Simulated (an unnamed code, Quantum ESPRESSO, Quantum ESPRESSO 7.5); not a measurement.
## Gate doping of arsenene, 2 layers, AB stacking

Wanted: induced charge and band edges of arsenene, 2 layers, AB stacking beside a charged plate.

Main program and level: Quantum ESPRESSO 7.5; plane-wave DFT, LDA, GBRV ultrasoft pseudopotentials (geometry by the unnamed code with PAW datasets; geometry under PBE-D3(BJ)).

### 1. The structure

The cell holds 4 atoms: 4 As. Cell: a = 3.610 Å, b = 3.610 Å, c = 28.100 Å, α = 90.0°, β = 90.0°, γ = 120.0°. It derives from As. Vacuum lies along c.

This sheet is a model structure: its symmetry is held, and its stability is not tested here.

### 2. Relaxation with the unnamed code

A relaxation in the unnamed code fixes the structure of this slab for the runs on it.

Contents of input.yaml:

```yaml
crystal:
  lattice:
    - [3.61, 0.0, 0.0]
    - [-1.805, 3.1263517077, 0.0]
    - [0.0, 0.0, 28.1]
  atoms:
    - { symbol: As, position: [0.6666666667, 0.3333333333, 0.3914590747] }
    - { symbol: As, position: [0.3333333333, 0.6666666667, 0.4412811388] }
    - { symbol: As, position: [0.0, 0.0, 0.5587188612] }
    - { symbol: As, position: [0.6666666667, 0.3333333333, 0.6085409253] }
kpoints:
  mp_grid: { grid: [12, 12, 1] }
hamiltonian:
  xc: pbe
  dispersion: d3bj
scf:
  occupations: { method: fermi_dirac, width: 0.05 }
  convergence: { dr2_threshold: 1.0e-08 }
efield:
  axis: 3
  dipole_correction: true
  ramp_position: 0.97
  ramp_width: 0.04
relax:
  f_tol: 0.01
  cell: { fix: [c, alpha, beta] }
output:
  write_potential: true
  write_density: true
  volumetric_format: npy
```

The run is started by

```
$ dft run input.yaml --threads 8 --pin off --max-ram 16384MiB --backend cpu --events-out ev --progress --plain --runs-dir out
```

Numbers of over 12 decimals in the logs are rounded to 6 here.

The log of the run:

```text
Warning: relax.cell: scf.convergence.dr2_threshold = 1e-8 eV is looser than the 4e-10 eV advised for a relaxation that steers and ends on the stress (1e-10 eV for each atom of the cell: 4). What an SCF threshold leaves in a stress goes as its square root, and in the free energy as the threshold itself, and one threshold admits the most on a small cell: [figures from the program's tests cut] Set scf.convergence.dr2_threshold to 4e-10 eV or tighter. The threshold is an SCF's pass mark: one that does not reach it within its budget of iterations ends unconverged, or closes short of it on a stop that the run arms, and scf.convergence.dr2_threshold's page says what that costs each kind of run
Engine: dft, aarch64-unknown-linux-gnu
Pseudopotentials: kind: paw
Pseudopotential: As, paw, valence charge 15, recommended cutoff 420 eV (normal), As.paw
Functional definition: PBE
  parameter kappa = 0.804
  parameter beta = 0.066725
  exchange = pbe_x(kappa = kappa, mu = beta*pi^2/3)
  correlation = pbe_c(beta = beta)
Crystal: 4 atoms, lattice volume = 317.140 Å³
Basis set: ecut = 420 eV, 6105 PW (Γ), exchange–correlation on 50×50×384 points (8 copies of the dense FFT grid, shifted against one another)
Bands: 36, of which v1, the nominal top of the filled ones, is band 30 counted from 1 (29 counted from 0)
Symmetry: 6 space group operations
k-points: 19 of 144 (time reversal used)
Non-local potential: As, projectors of the file, l = 0: 2, l = 1: 2, l = 2: 3, l = 3: 1
PAW form: soft (Blöchl's): semilocal exchange-correlation on the pseudo side does not see the compensation charge
PAW one-centre angular grid: As, 590 points (default); XC on 64 Gauss nodes
Initial density: superposition of atomic densities (neutral atoms: chi_scale 0, normalization atom), corrected by the library's trained network
Initial wavefunctions: pseudopotential atomic-orbital guess
Functional: x = pbe(κ = 0.804, μ = 0.219515), c = pbe(β = 0.066725)
SCF iter   1: F=—  HF=-19425.580196 eV  |F-HF|=—  |Δ(HF+E_count)|=         —  Δρ=7.97e-4  dr2=3.94e-3  ethr=1.77e-3  p=0.000 e·Å  D=6.09e-7 V/Å  ΔV_dip=-0.00 eV  dr2_dipole=1.88e-8  V_vac-E_F(+/−)=4.48/4.48 eV  ⟨swp⟩=8.4  Hψ=2999  notcnv=0
efield: sawtooth ramp at fractional position 0.9700 (set: `efield.ramp_position`, or a place that a band, a saddle search or an elastic batch's reference lends), width 0.0400; the density the first Hamiltonian is built on has a dipole p = 0.000 e·Å; the dipole correction subtracts the counter field D = 6.09e-7 V/Å, which shifts the + side's vacuum level by -0.00 eV against the − side's; the planar-averaged density in the ramp window peaks in size at 1.1e-6 e/Å³
preconditioner: auto → Resta (q_TF=auto, 2.067 Å⁻¹)  ε∞=2.1  [insulator: Δε(μ)=0.987 eV  Ē_g=8.719 eV  σ=0.050 eV  W_gap=1.00  n_scr=48 (ndim 8)  ℏωp=9.3 eV  f_vac=0.656  D(μ)=0.00/eV (n_scr^D=0)  ε∞_Penn≈2.1  vacuum switching on, ρ_ref=5.5e-3 e/Å³]
SCF iter   2: F=—  HF=-19425.580977 eV  |F-HF|=—  |Δ(HF+E_count)|=   7.81e-4  Δρ=5.69e-4  dr2=2.00e-3  ethr=6.57e-6  p=-0.000 e·Å  D=-3.33e-5 V/Å  ΔV_dip=0.00 eV  dr2_dipole=1.18e-7  V_vac-E_F(+/−)=4.52/4.52 eV  ⟨swp⟩=2.9  Hψ=1401  notcnv=0  defer=2
SCF iter   3: F=—  HF=-19425.581360 eV  |F-HF|=—  |Δ(HF+E_count)|=   3.83e-4  Δρ=3.24e-4  dr2=2.42e-3  ethr=3.34e-6  p=0.000 e·Å  D=5.74e-5 V/Å  ΔV_dip=-0.00 eV  dr2_dipole=3.21e-7  V_vac-E_F(+/−)=4.50/4.50 eV  ⟨swp⟩=2.0  Hψ=780  notcnv=0  defer=2
SCF iter   4: F=—  HF=-19425.581266 eV  |F-HF|=—  |Δ(HF+E_count)|=   9.38e-5  Δρ=8.23e-5  dr2=2.68e-5  ethr=3.34e-6  p=-0.000 e·Å  D=-2.43e-5 V/Å  ΔV_dip=0.00 eV  dr2_dipole=6.36e-8  V_vac-E_F(+/−)=4.53/4.53 eV  ⟨swp⟩=1.9  Hψ=740  notcnv=0  defer=2
SCF iter   5: F=—  HF=-19425.581276 eV  |F-HF|=—  |Δ(HF+E_count)|=   9.66e-6  Δρ=4.82e-5  dr2=6.75e-6  ethr=4.46e-8  p=0.000 e·Å  D=2.71e-5 V/Å  ΔV_dip=-0.00 eV  dr2_dipole=7.40e-8  V_vac-E_F(+/−)=4.53/4.53 eV  ⟨swp⟩=3.0  Hψ=1234  notcnv=0  defer=2
SCF iter   6: F=—  HF=-19425.581321 eV  |F-HF|=—  |Δ(HF+E_count)|=   4.49e-5  Δρ=1.81e-5  dr2=7.98e-6  ethr=1.12e-8  p=-0.000 e·Å  D=-1.57e-4 V/Å  ΔV_dip=0.00 eV  dr2_dipole=2.53e-6  V_vac-E_F(+/−)=4.54/4.53 eV  ⟨swp⟩=2.3  Hψ=1150  notcnv=0  defer=2
SCF iter   7: F=—  HF=-19425.581320 eV  |F-HF|=—  |Δ(HF+E_count)|=   7.78e-7  Δρ=9.00e-6  dr2=1.18e-6  ethr=1.12e-8  p=0.000 e·Å  D=5.73e-5 V/Å  ΔV_dip=-0.00 eV  dr2_dipole=3.33e-7  V_vac-E_F(+/−)=4.53/4.53 eV  ⟨swp⟩=1.9  Hψ=746  notcnv=0  defer=2
SCF iter   8: F=—  HF=-19425.581320 eV  |F-HF|=—  |Δ(HF+E_count)|=   3.30e-8  Δρ=3.67e-6  dr2=5.95e-8  ethr=1.96e-9  p=0.000 e·Å  D=8.17e-6 V/Å  ΔV_dip=-0.00 eV  dr2_dipole=6.56e-9  V_vac-E_F(+/−)=4.53/4.53 eV  ⟨swp⟩=2.0  Hψ=727  notcnv=0  defer=3
SCF iter   9: F=-19425.581320 eV  HF=-19425.581320 eV  |F-HF|=2.24e-9  |Δ(HF+E_count)|=   7.82e-8  Δρ=7.38e-7  dr2=1.81e-9  ethr=1.67e-11  p=0.000 e·Å  D=9.39e-7 V/Å  ΔV_dip=-0.00 eV  dr2_dipole=1.27e-10  V_vac-E_F(+/−)=4.53/4.53 eV  ⟨swp⟩=7.0  Hψ=4168  notcnv=0
SCF 1 converged in 9 iterations: F = -19425.581320 eV  dr2 = 1.81e-9
  greatest PAW one-centre occupation: 0.999 electrons in one spin orbital (limit 2), on the As atom at site 2 (counted from 0), in its partial waves of l = 2
relax step   1: F+E_penalty+E_count = -19425.58132040 eV  Δ(F+E_penalty+E_count) = +0.000e0 eV  max|allowed force component| = 2.152e-1 eV/Å  Δτ_max = 0.0000 Å  P = -0.444 GPa  Ω = 317.140 Å³  fix = [c, alpha, beta]  reactions: c -0.446 GPa  (9 SCF iters, accepted)
Crystal: 4 atoms, lattice volume = 312.857 Å³
Basis set: ecut = 420 eV, 6015 PW (Γ), exchange–correlation on 50×50×384 points (8 copies of the dense FFT grid, shifted against one another)
Initial density: handed on by an earlier stage of this run
Initial wavefunctions: those handed on with the density
iter 1 solved again at ethr=1.35e-4 eV; its pass at ethr=3.10e-3 eV (dr2=8.11e-2 eV) is discarded
SCF iter   1: F=—  HF=-19425.599717 eV  |F-HF|=—  |Δ(HF+E_count)|=         —  Δρ=7.83e-3  dr2=8.13e-2  ethr=1.35e-4  p=0.000 e·Å  D=9.18e-7 V/Å  ΔV_dip=-0.00 eV  dr2_dipole=1.26e-10  V_vac-E_F(+/−)=4.42/4.42 eV  ⟨swp⟩=1.1  Hψ=3610  notcnv=0
[...]
relax step   4: F+E_penalty+E_count = -19425.64863265 eV  Δ(F+E_penalty+E_count) = -1.679e-2 eV  max|allowed force component| = 2.937e-2 eV/Å  Δτ_max = 0.1951 Å  P = +0.378 GPa  Ω = 320.656 Å³  energy of the carried Pulay correction = -1.350e-4 eV  fix = [c, alpha, beta]  reactions: c +0.098 GPa  (8 SCF iters, accepted)
[...]
relax step   5: F+E_penalty+E_count = -19425.65086123 eV  Δ(F+E_penalty+E_count) = -2.229e-3 eV  max|allowed force component| = 2.669e-1 eV/Å  Δτ_max = 0.0606 Å  P = +0.165 GPa  Ω = 330.366 Å³  energy of the carried Pulay correction = -5.001e-4 eV  fix = [c, alpha, beta]  reactions: c +0.371 GPa  (7 SCF iters, accepted)
[...]
relax step   6: F+E_penalty+E_count = -19425.65492835 eV  Δ(F+E_penalty+E_count) = -4.067e-3 eV  max|allowed force component| = 5.885e-2 eV/Å  Δτ_max = 0.1157 Å  P = -0.118 GPa  Ω = 327.637 Å³  energy of the carried Pulay correction = -3.986e-4 eV  fix = [c, alpha, beta]  reactions: c -0.106 GPa  (8 SCF iters, accepted)
[...]
relax step   7: F+E_penalty+E_count = -19425.65953497 eV  Δ(F+E_penalty+E_count) = -4.607e-3 eV  max|allowed force component| = 9.132e-3 eV/Å  Δτ_max = 0.0519 Å  P = -0.018 GPa  Ω = 327.637 Å³  energy of the carried Pulay correction = -3.986e-4 eV  fix = [c, alpha, beta]  reactions: c -0.027 GPa  (8 SCF iters, accepted)
[...]
relax step   8: F+E_penalty+E_count = -19425.65959671 eV  Δ(F+E_penalty+E_count) = -6.174e-5 eV  max|allowed force component| = 7.351e-3 eV/Å  Δτ_max = 0.0126 Å  P = +0.006 GPa  Ω = 327.872 Å³  energy of the carried Pulay correction = -4.073e-4 eV  fix = [c, alpha, beta]  reactions: c +0.013 GPa  (7 SCF iters, accepted)
Initial wavefunctions: pseudopotential atomic-orbital guess (no wavefunctions were taken with the density)
iter 1 solved again at ethr=2.10e-7 eV; its pass at ethr=3.10e-3 eV (dr2=1.26e-4 eV) is discarded
SCF iter   1: F=—  HF=-19425.659917 eV  |F-HF|=—  |Δ(HF+E_count)|=         —  Δρ=2.01e-5  dr2=1.36e-7  ethr=2.10e-7  p=-0.000 e·Å  D=-8.01e-8 V/Å  ΔV_dip=0.00 eV  dr2_dipole=1.30e-11  V_vac-E_F(+/−)=4.14/4.14 eV  ⟨swp⟩=3.4  Hψ=4733  notcnv=0
efield: sawtooth ramp at fractional position 0.9700 (set: `efield.ramp_position`, or a place that a band, a saddle search or an elastic batch's reference lends), width 0.0400; the density the first Hamiltonian is built on has a dipole p = -0.000 e·Å; the dipole correction subtracts the counter field D = -8.01e-8 V/Å, which shifts the + side's vacuum level by +0.00 eV against the − side's; the planar-averaged density in the ramp window peaks in size at 9.0e-8 e/Å³
preconditioner: auto → LDOS  [insulator: Δε(μ)=0.172 eV  Ē_g=9.019 eV  σ=0.050 eV  W_gap=0.69  n_scr=48 (ndim 8)  ℏωp=9.2 eV  f_vac=0.699  D(μ)=0.63/eV (n_scr^D=4)  ε∞_Penn≈2.0  β→1.0]
SCF iter   2: F=—  HF=-19425.660053 eV  |F-HF|=—  |Δ(HF+E_count)|=   1.36e-4  Δρ=4.33e-6  dr2=4.54e-8  ethr=2.26e-10  p=0.000 e·Å  D=7.18e-7 V/Å  ΔV_dip=-0.00 eV  dr2_dipole=3.13e-11  V_vac-E_F(+/−)=4.14/4.14 eV  ⟨swp⟩=3.1  Hψ=1447  notcnv=0
SCF iter   3: F=—  HF=-19425.660051 eV  |F-HF|=—  |Δ(HF+E_count)|=   1.95e-6  Δρ=1.62e-6  dr2=7.51e-9  ethr=1.67e-11  p=0.000 e·Å  D=1.19e-7 V/Å  ΔV_dip=-0.00 eV  dr2_dipole=1.98e-12  V_vac-E_F(+/−)=4.14/4.14 eV  ⟨swp⟩=9.3  Hψ=5074  notcnv=0
SCF iter   4: F=-19425.660053 eV  HF=-19425.660053 eV  |F-HF|=1.27e-7  |Δ(HF+E_count)|=   1.59e-6  Δρ=4.99e-7  dr2=4.93e-9  ethr=1.25e-11  p=0.000 e·Å  D=1.09e-7 V/Å  ΔV_dip=-0.00 eV  dr2_dipole=9.12e-13  V_vac-E_F(+/−)=4.14/4.14 eV  ⟨swp⟩=9.9  Hψ=4265  notcnv=0
SCF 9 converged in 4 iterations: F = -19425.660053 eV  dr2 = 4.93e-9
relax step   9: F+E_penalty+E_count = -19425.66005298 eV  Δ(F+E_penalty+E_count) = -4.563e-4 eV  max|allowed force component| = 7.306e-3 eV/Å  Δτ_max = 0.0000 Å  P = +0.008 GPa  Ω = 327.872 Å³  fix = [c, alpha, beta]  reactions: c +0.014 GPa  stress off target by 4.65e-3 GPa on what of the cell is left free  SCF on the basis re-selected at this cell (its energy is not comparable with the rows above)  (4 SCF iters)
basis re-selected at this cell: Δ(F+E_penalty+E_count) = -4.563e-4 eV, ΔP = +0.001 GPa vs the last step (what re-selecting the basis moved, of the pressure what is left beyond the Pulay correction that the steps carried, after the strain that the cell walked since its last selection, with what the two solves' SCF thresholds leave and, on support functions, any second-order correction that the steps lacked; it is no m [...]
WARN: The output density's exchange-correlation potential varies sharply where the density is thin. Do not read a vacuum level from v_tot or v_xc, or from such a field of the output density. On a cell that repeats whose density bears no net charge and no dipole along the vacuum's axis use v_es (v_loc + v_h of the components); under efield.dipole_correction with no amplitude use v_es + v_field, which holds any externa [...]
SCF converged after 4 iterations
Free energy (F): -19425.660053 eV
Harris-Foulkes:  -19425.660053 eV  (|F-HF|=1.27e-7)
Internal energy: -19425.654502 eV  (E = F + TS)
E sigma→0 (E₀):  -19425.657278 eV
Entropy (-TS):   -0.005551 eV (-1.388 meV/atom)
Fermi energy:    -0.178116 eV
Dipole field:    D = -0.000001 V/Å  (p = -0.000002 e·Å, saw-weighted, corrected)
Work function:   Φ+ = 4.1447 eV   Φ− = 4.1447 eV
Levels:          The Fermi level and band energies are counted from a zero that moves with the ramp; work functions are not
--- Per-component energies (eV) ---
  E_band       = -1595.931288
  E_kinetic    = 409.638751
  E_local      = -82205.951342  (includes V_loc(G=0)·N_el)
  E_nonlocal   = -2682.826532
  E_hartree    = 41133.650758
  E_xc         = -316.428560
  E_vxc        = -316.071719  (∫ρ·V_xc dr)
  E_paw        = -7338.357987  (= ΣΔE_a)
  E_vpaw       = 931.966230  (= ΣTr[D̂ρ^β])
  E_aug_tail   = 0.000027  (compensation charges beyond the density's cutoff)
  E_efield     = 0.000000  (sawtooth field / dipole correction)
  E_vefield    = 0.000015  (∫n·V_field dr)
  E_ewald      = 31575.838877
  E_disp       = -1.218494  (pairwise vdW)
  E_smearing   = -0.005551  (= −TS)
  E_closure    = -0.000000  (closes the sum)
  Σ components = -19425.660053   (vs F -19425.660053, Δ=0.00e0)
--- Forces (eV/Å), atoms counted from 1 ---
  atom   1  As     0.00000000    -0.00000000    -0.00730566
  atom   2  As     0.00000000     0.00000000     0.00258503
  atom   3  As    -0.00000000    -0.00000000    -0.00258272
  atom   4  As    -0.00000000     0.00000000     0.00730343
  max |Σ_I F_I| component: 8.36e-8 eV/Å
--- Stress (GPa, compression-positive) ---
        0.004648      -0.000000       0.000000
        0.000000       0.004648      -0.000000
        0.000000       0.000000       0.013650
  P = ⅓ Tr σ = 0.0076 GPa (0.076 kbar)
--- Band table (eV; the first three rows and the last of 19) ---
  k-point 0: bands = [... 26 lower, -1.8912, -1.7025, -1.7025, -0.6310, -0.0379, 1.2415, 1.2415, 1.8649, ... 2 higher]
  k-point 1: bands = [... 26 lower, -2.1969, -2.1716, -1.7992, -0.2504, 0.4756, 1.1497, 1.4377, 1.9768, ... 2 higher]
  k-point 2: bands = [... 26 lower, -2.6836, -2.1960, -2.1399, -0.8480, 0.6649, 1.5266, 1.8099, 2.2744, ... 2 higher]
  k-point 18: bands = [... 26 lower, -4.1354, -3.5237, -3.5237, -2.8077, 1.0414, 1.0414, 2.0822, 3.8675, ... 2 higher]
--- Relaxed structure (8 steps of the walk, 8 accepted, 1 SCFs on fresh bases) ---
  F+E_penalty+E_count = -19425.66005298 eV   max|allowed force component| = 7.306e-3 eV/Å   (the final SCF, on the basis selected at the relaxed cell)
  cell:  # Å, volume = 327.8715 Å³
    - [3.670569, 0, 0]
    - [-1.835284, 3.178806, 0]
    - [0, 0, 28.1]
  atoms:
    - { symbol: As, position: [0.666667, 0.333333, 0.412550] }
    - { symbol: As, position: [0.333333, 0.666667, 0.460394] }
    - { symbol: As, position: [-3.9646376505111035e-17, -1.8503717076008884e-17, 0.539606] }
    - { symbol: As, position: [0.666667, 0.333333, 0.587450] }
```

Wall time 21 s (8 threads of Arm Neoverse V2, shared host); peak memory 0.9 GiB; 2.6 min of CPU time.

The steps of the relaxation:

```csv
step,energy less that of the first step (eV),largest force component (eV/Å),pressure (GPa),volume (Å³)
1,0.0000,0.2152,-0.44,317.14
2,-0.0306,0.0273,0.09,312.86
3,-0.0505,0.1054,0.24,316.77
4,-0.0673,0.0294,0.38,320.66
5,-0.0695,0.2669,0.16,330.37
6,-0.0736,0.0588,-0.12,327.64
7,-0.0782,0.0091,-0.02,327.64
8,-0.0783,0.0074,0.01,327.87
9*,-0.0787,0.0073,0.01,327.87
```

Relaxation steps marked * repeat the geometry before them on a plane-wave basis chosen anew for their cell, so energy and pressure can jump there.

Forces are held to the 6 operations that the run works with; a distortion that breaks them can't arise in this run.

```csv
cell as run,before,after,change
a (Å),3.610,3.671,+1.7 %
b (Å),3.610,3.671,+1.7 %
```

The atoms that moved most (Å, along periodic axes as changes of fractional coordinates times the final cell, across vacuum about the mean position):

```csv
atom,dx,dy,dz,length
As1,0.000,0.000,0.593,0.593
As4,0.000,0.000,-0.593,0.593
As3,0.000,0.000,-0.537,0.537
As2,0.000,0.000,0.537,0.537
```

Final coordinates:

```xyz
4
Lattice="3.6706 0.0000 0.0000 -1.8353 3.1788 0.0000 0.0000 0.0000 28.1000" Properties=species:S:1:pos:R:3
As    1.8353    1.0596   11.5926
As    0.0000    2.1192   12.9371
As    0.0000    0.0000   15.1629
As    1.8353    1.0596   16.5074
```

This step gave:

| Item | Value |
| --- | --- |
| free energy | -19425.6601 eV |
| energy at zero smearing | -19425.6573 eV |
| smearing term TS | 0.005551 eV |
| Fermi energy | -0.1781 eV |
| gap by band count | 0.1723 eV |
| symmetry operations | 6 |
| dipole along the normal | -1.62e-6 e·Å |
| vacuum level at the upper face over a Fermi level inside the gap | 4.145 eV |
| vacuum level at the lower face over a Fermi level inside the gap | 4.145 eV |

[end of part 1 of 7]

[Logs are printed without paths, hosts, clocks, repeated set-up lines and the standing remarks that a program may print on its own settings, such as how far it seeks lower states.]

[Hosts, paths, dates, database ids (printed as entryN), source tags and the programs' standing remarks are cut or masked in the printed files.]

[Maps of the electrostatic potential energy from the unnamed code leave out the sawtooth potential of an applied field or a dipole correction, so their vacuum need not be flat; planar profiles and work functions include it.]
